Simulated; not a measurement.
# What SnGe (model cell, started as rocksalt type) distorts into, part 3 of 3

Wanted: the energy along a soft mode of SnGe (model cell, started as rocksalt type) and the structure at the end.

DFT PBEsol, scalar-relativistic, plane waves, PAW; PAW set soft_1.

So far. Step 5 (Energy along the mode, all amplitudes (two of the runs …): The lowest of the steps tried is at 0.14 Å, 0.236 meV/atom below the parent; the bottom of the well need not coincide with a step. Step 7 (The new phase in its own primitive cell): The largest force component left is 0.54 meV/Å and the pressure is 0.003 GPa, within the tolerances set. The cell now holds 22.59 Å³/atom. The relaxed cell has a, b, c = 5.648, 6.090, 5.253 Å (conventional setting).

The structure was built from a prototype and need not be the compound's stable phase.

### Step 8. Modes of the new phase, k-mesh 10×10×8

A relaxed structure may still be a saddle point, so its zone-centre modes are computed. No field response is asked, since the mesh shows no gap.

input.yaml

```yaml
crystal:
  lattice:
    - [2.8240441527, -3.0448805973, 0.0]
    - [2.8240441527, 3.0448805973, 0.0]
    - [0.0, 0.0, 5.253145512]
  atoms:
    - { symbol: Ge, position: [0.3866947532, 0.6133052468, 0.25] }
    - { symbol: Ge, position: [0.6133052468, 0.3866947532, 0.75] }
    - { symbol: Sn, position: [0.1432074534, 0.8567925466, 0.75] }
    - { symbol: Sn, position: [0.8567925466, 0.1432074534, 0.25] }
kpoints:
  mp_grid: { grid: [10, 10, 8] }
hamiltonian:
  xc: pbesol
  pseudopotentials: { kind: paw, paw: { folder: soft_1 }, xc_functional: pbe }
scf:
  occupations: { method: methfessel_paxton, width: 0.2 }
output:
  eigenvalues: true
phonons:
  method: dfpt
```

Launch:

```sh
$ dft run input.yaml --threads 4 --pin off --max-ram 10240MiB --backend cpu --events-out ev --progress --plain --runs-dir out
```

Numbers of over 12 decimals in the logs are rounded to 6 here.

The log of the run:

```text
zone centre: on kpoints.mp_grid the ground state, and the responses unless they are solved on pairs of k-points, stand on 155 of the mesh's 800 k-points, reduced under 4 symmetry operations, with k and −k counted as one. Each operation leaves every solved displacement unchanged or reverses it
[...]
Crystal: 4 atoms, lattice volume = 90.342 Å³
Basis set: ecut = 420 eV, 1747 PW (Γ), exchange–correlation on 60×60×72 points (8 copies of the dense FFT grid, shifted against one another)
Bands: 34, of which v1, the nominal top of the filled ones, is band 28 counted from 1 (27 counted from 0)
Symmetry: 8 space group operations
k-points: 155 of 800 (irreducible under 4 space group operations, time reversal used)
[...]
SCF iter   1: F=—  HF=-20406.334646 eV  |F-HF|=—  |Δ(HF+E_count)|=         —  Δρ=1.66e-2  dr2=2.44e-1  ethr=3.10e-3  ⟨swp⟩=6.0  Hψ=20920  notcnv=0
[...]
SCF iter  11: F=-20406.280640 eV  HF=-20406.280640 eV  |F-HF|=0.00e0  |Δ(HF+E_count)|=    0.00e0  S|Δr|=    0.00e0  Δρ=2.60e-8  dr2=8.10e-13  ethr=1.00e-12  ⟨swp⟩=9.7  Hψ=24414  notcnv=0
SCF 1 converged in 11 iterations: F = -20406.280640 eV  dr2 = 8.10e-13
[...]
DFPT response loops at Γ: preconditioner auto → Kerker (q_TF=auto, 2.519 Å⁻¹) (partly filled bands, converged f_vac=0.000); β = 1.00, the filter's whole step (`scf.mixing.beta` (0.50) is not read by the response loops under this deck's `scf.mixing.preconditioner`; to damp them name `kerker` or `kerker_dos`, under which they read `scf.mixing.beta`, and type it under 1.00, their step now; both keys bind the ground state too); Broyden in place of MSR1
SCF converged after 11 iterations
[...]
Free energy (F): -20406.280640 eV
[...]
Internal energy: -20406.282099 eV  (E = F + TS)
E sigma→0 (E₀):  -20406.281005 eV
Entropy (-TS):   0.001459 eV (0.365 meV/atom)
Fermi energy:    10.936029 eV
[...]
--- Band table (eV; the first three rows and the last of 155) ---
  k-point 0: bands = [... 24 lower, 6.5163, 8.9253, 9.0333, 11.6066, 11.7216, 13.0546, 13.3128, 14.7837, ... 2 higher]
  k-point 1: bands = [... 24 lower, 6.7027, 8.9533, 9.0541, 10.8848, 11.0164, 13.8473, 14.1514, 14.9439, ... 2 higher]
  k-point 2: bands = [... 24 lower, 8.0199, 9.0253, 9.1046, 9.8760, 10.0110, 14.7131, 14.7394, 14.7562, ... 2 higher]
  k-point 154: bands = [... 24 lower, 5.9361, 5.9361, 6.8440, 6.8440, 14.0650, 14.0650, 15.4612, 15.4612, ... 2 higher]
--- Phonons (Γ-DFPT): 6 representative perturbations + reference, on 155 of 800 k-points (Σ response iterations 18) ---
  k mesh reduced under 4 symmetry operations, with k and −k counted as one. Each operation leaves every solved displacement unchanged or reverses it
  ASR residual: 5.747e-5 → 0.000e0 eV/Å²; symmetrization residual: 1.264e-5 eV/Å²
  ASR residual per site (eV/Å²): 5.45e-5 5.45e-5 5.75e-5 5.75e-5
  Γ frequencies (cm⁻¹): 0.00 0.00 0.00 33.56 40.78 78.53 94.38 112.29 116.27 125.25 161.73 167.96
  non-analytic LO–TO correction: not included (Born effective charges unavailable; polar crystals: no LO–TO splitting at Γ)
```

The job ended after 71 s (4 threads of Arm Neoverse V2, shared host; peak memory 1.7 GiB).

This step gave:

| Quantity | Value |
| --- | --- |
| sum-rule residual before enforcement | 5.75e-5 eV/Å² |
| point group | mmm |
| highest optical mode at the zone centre (no LO-TO term) | 168.0 cm⁻¹ |
| lowest optical zone-centre mode | 33.56 cm⁻¹ |

Patterns of degenerate modes are one choice out of their space. The modes at Γ (shares of kinetic energy by element, %):

| mode | frequency (cm⁻¹) | symmetry | Ge % | Sn % |
| --- | --- | --- | --- | --- |
| 1 | 0.0 | acoustic | 38 | 62 |
| 2 | 0.0 | acoustic | 38 | 62 |
| 3 | 0.0 | acoustic | 38 | 62 |
| 4 | 33.6 | Ag | 49 | 51 |
| 5 | 40.8 | B1g | 33 | 67 |
| 6 | 78.5 | B3g | 55 | 45 |
| 7 | 94.4 | B1u | 62 | 38 |
| 8 | 112.3 | B2u | 62 | 38 |
| 9 | 116.3 | Ag | 51 | 49 |
| 10 | 125.2 | B3g | 45 | 55 |
| 11 | 161.7 | B3u | 62 | 38 |
| 12 | 168.0 | B1g | 67 | 33 |

Displacements in mode 4 (33.6 cm⁻¹), the largest set to 1:
```
Ge1  0.00  1.00  0.00
Ge2  0.00 -1.00  0.00
Sn3  0.00 -0.80  0.00
Sn4  0.00  0.80  0.00
```

Displacements in mode 12 (168.0 cm⁻¹), the largest set to 1:
```
Ge1 -1.00  0.00  0.00
Ge2  1.00  0.00  0.00
Sn3 -0.55  0.00  0.00
Sn4  0.55  0.00  0.00
```

Before it was imposed, the acoustic sum rule was missed by 5.7e-5 eV/Å². Small misses are needed for a sound result but don't prove that mesh and cutoff are converged. The lowest optical mode is real, 33.6 cm⁻¹.

### Step 9. The phases reached

The phases reached along the modes that were followed are set side by side.

Energies are those of the first relaxation, on the mesh of the frozen mode; space group, volume and gap are those of the last relaxation. Phases, by row:

| mode frozen in | space group | energy from parent (meV/atom) | volume (Å³/atom) | gap on mesh (eV) | lowest zone-centre optical mode (cm⁻¹) | largest shift (Å) |
| --- | --- | --- | --- | --- | --- | --- |
| parent | Fm-3m | 0 | 23.2 | 0 | – | – |
| q = (0, -0.5, -0.5), 11i cm⁻¹ | Pmmn | -2.15 | 22.99 | 0 | -18.7 | 0.374 |
| q = (0, -0.5, -0.5), 11i cm⁻¹ | Cmcm | -18.39 | 22.59 | 0 | 33.3 | 0.833 |
| q = (0, -0.5, -0.5), 11i cm⁻¹ | Cmcm | -18.39 | 22.59 | 0 | 33.6 | 0.831 |

### Step 10. Summary of results

* unstable mode of the parent: q = (0, -0.5, -0.5), 12i cm⁻¹
* depth at the lowest point sampled: 0.236 meV/atom
* largest atomic shift at that point: 0.14 Å
* space group reached (within 0.01 Å): Cmcm
* energy gained over the parent (first relaxation, on the mesh of the frozen mode): 18.4 meV/atom
* volume per atom, phase reached: 22.6 Å³
* lowest optical zone-centre mode, phase reached: 33.6 cm⁻¹
* highest optical mode at the zone centre (no LO-TO term), phase reached: 168 cm⁻¹

Along this mode the structure falls into Cmcm, 18.4 meV/atom below the parent. At the parent's cell the well is 0.236 meV/atom deep on the steps tried, with its lowest point at a shift of 0.14 Å. Relaxing atoms and cell changes the gain by +18.15 meV/atom against the lowest step (energies at zero smearing). Most of the total comes from this relaxation. The new phase has no imaginary mode at the zone centre of its cell; other wavevectors were not checked. How so shallow a well moves with the k mesh was not tested. Of the 3 patterns followed to their end from this parent, this one reaches the lowest energy. Each path keeps the symmetry of its pattern, so a lower phase may lie along a pattern not tried. With no gap, or one that is small against the smearing, the frequencies hang on the k mesh and the smearing, most of all near Kohn anomalies. Spin-orbit coupling is left out, which can matter for the heavy elements here. The PAW files were made for PBE and serve the other functionals too. The starting cell was built on a prototype and not taken from a measurement, so the phase need not exist.

[Logs are printed without paths, hosts, clocks, repeated set-up lines and the standing remarks that a program may print on its own settings, such as how far it seeks lower states.]

[Hosts, paths, dates, database ids (printed as entryN), source tags and the programs' standing remarks are cut or masked in the printed files.]
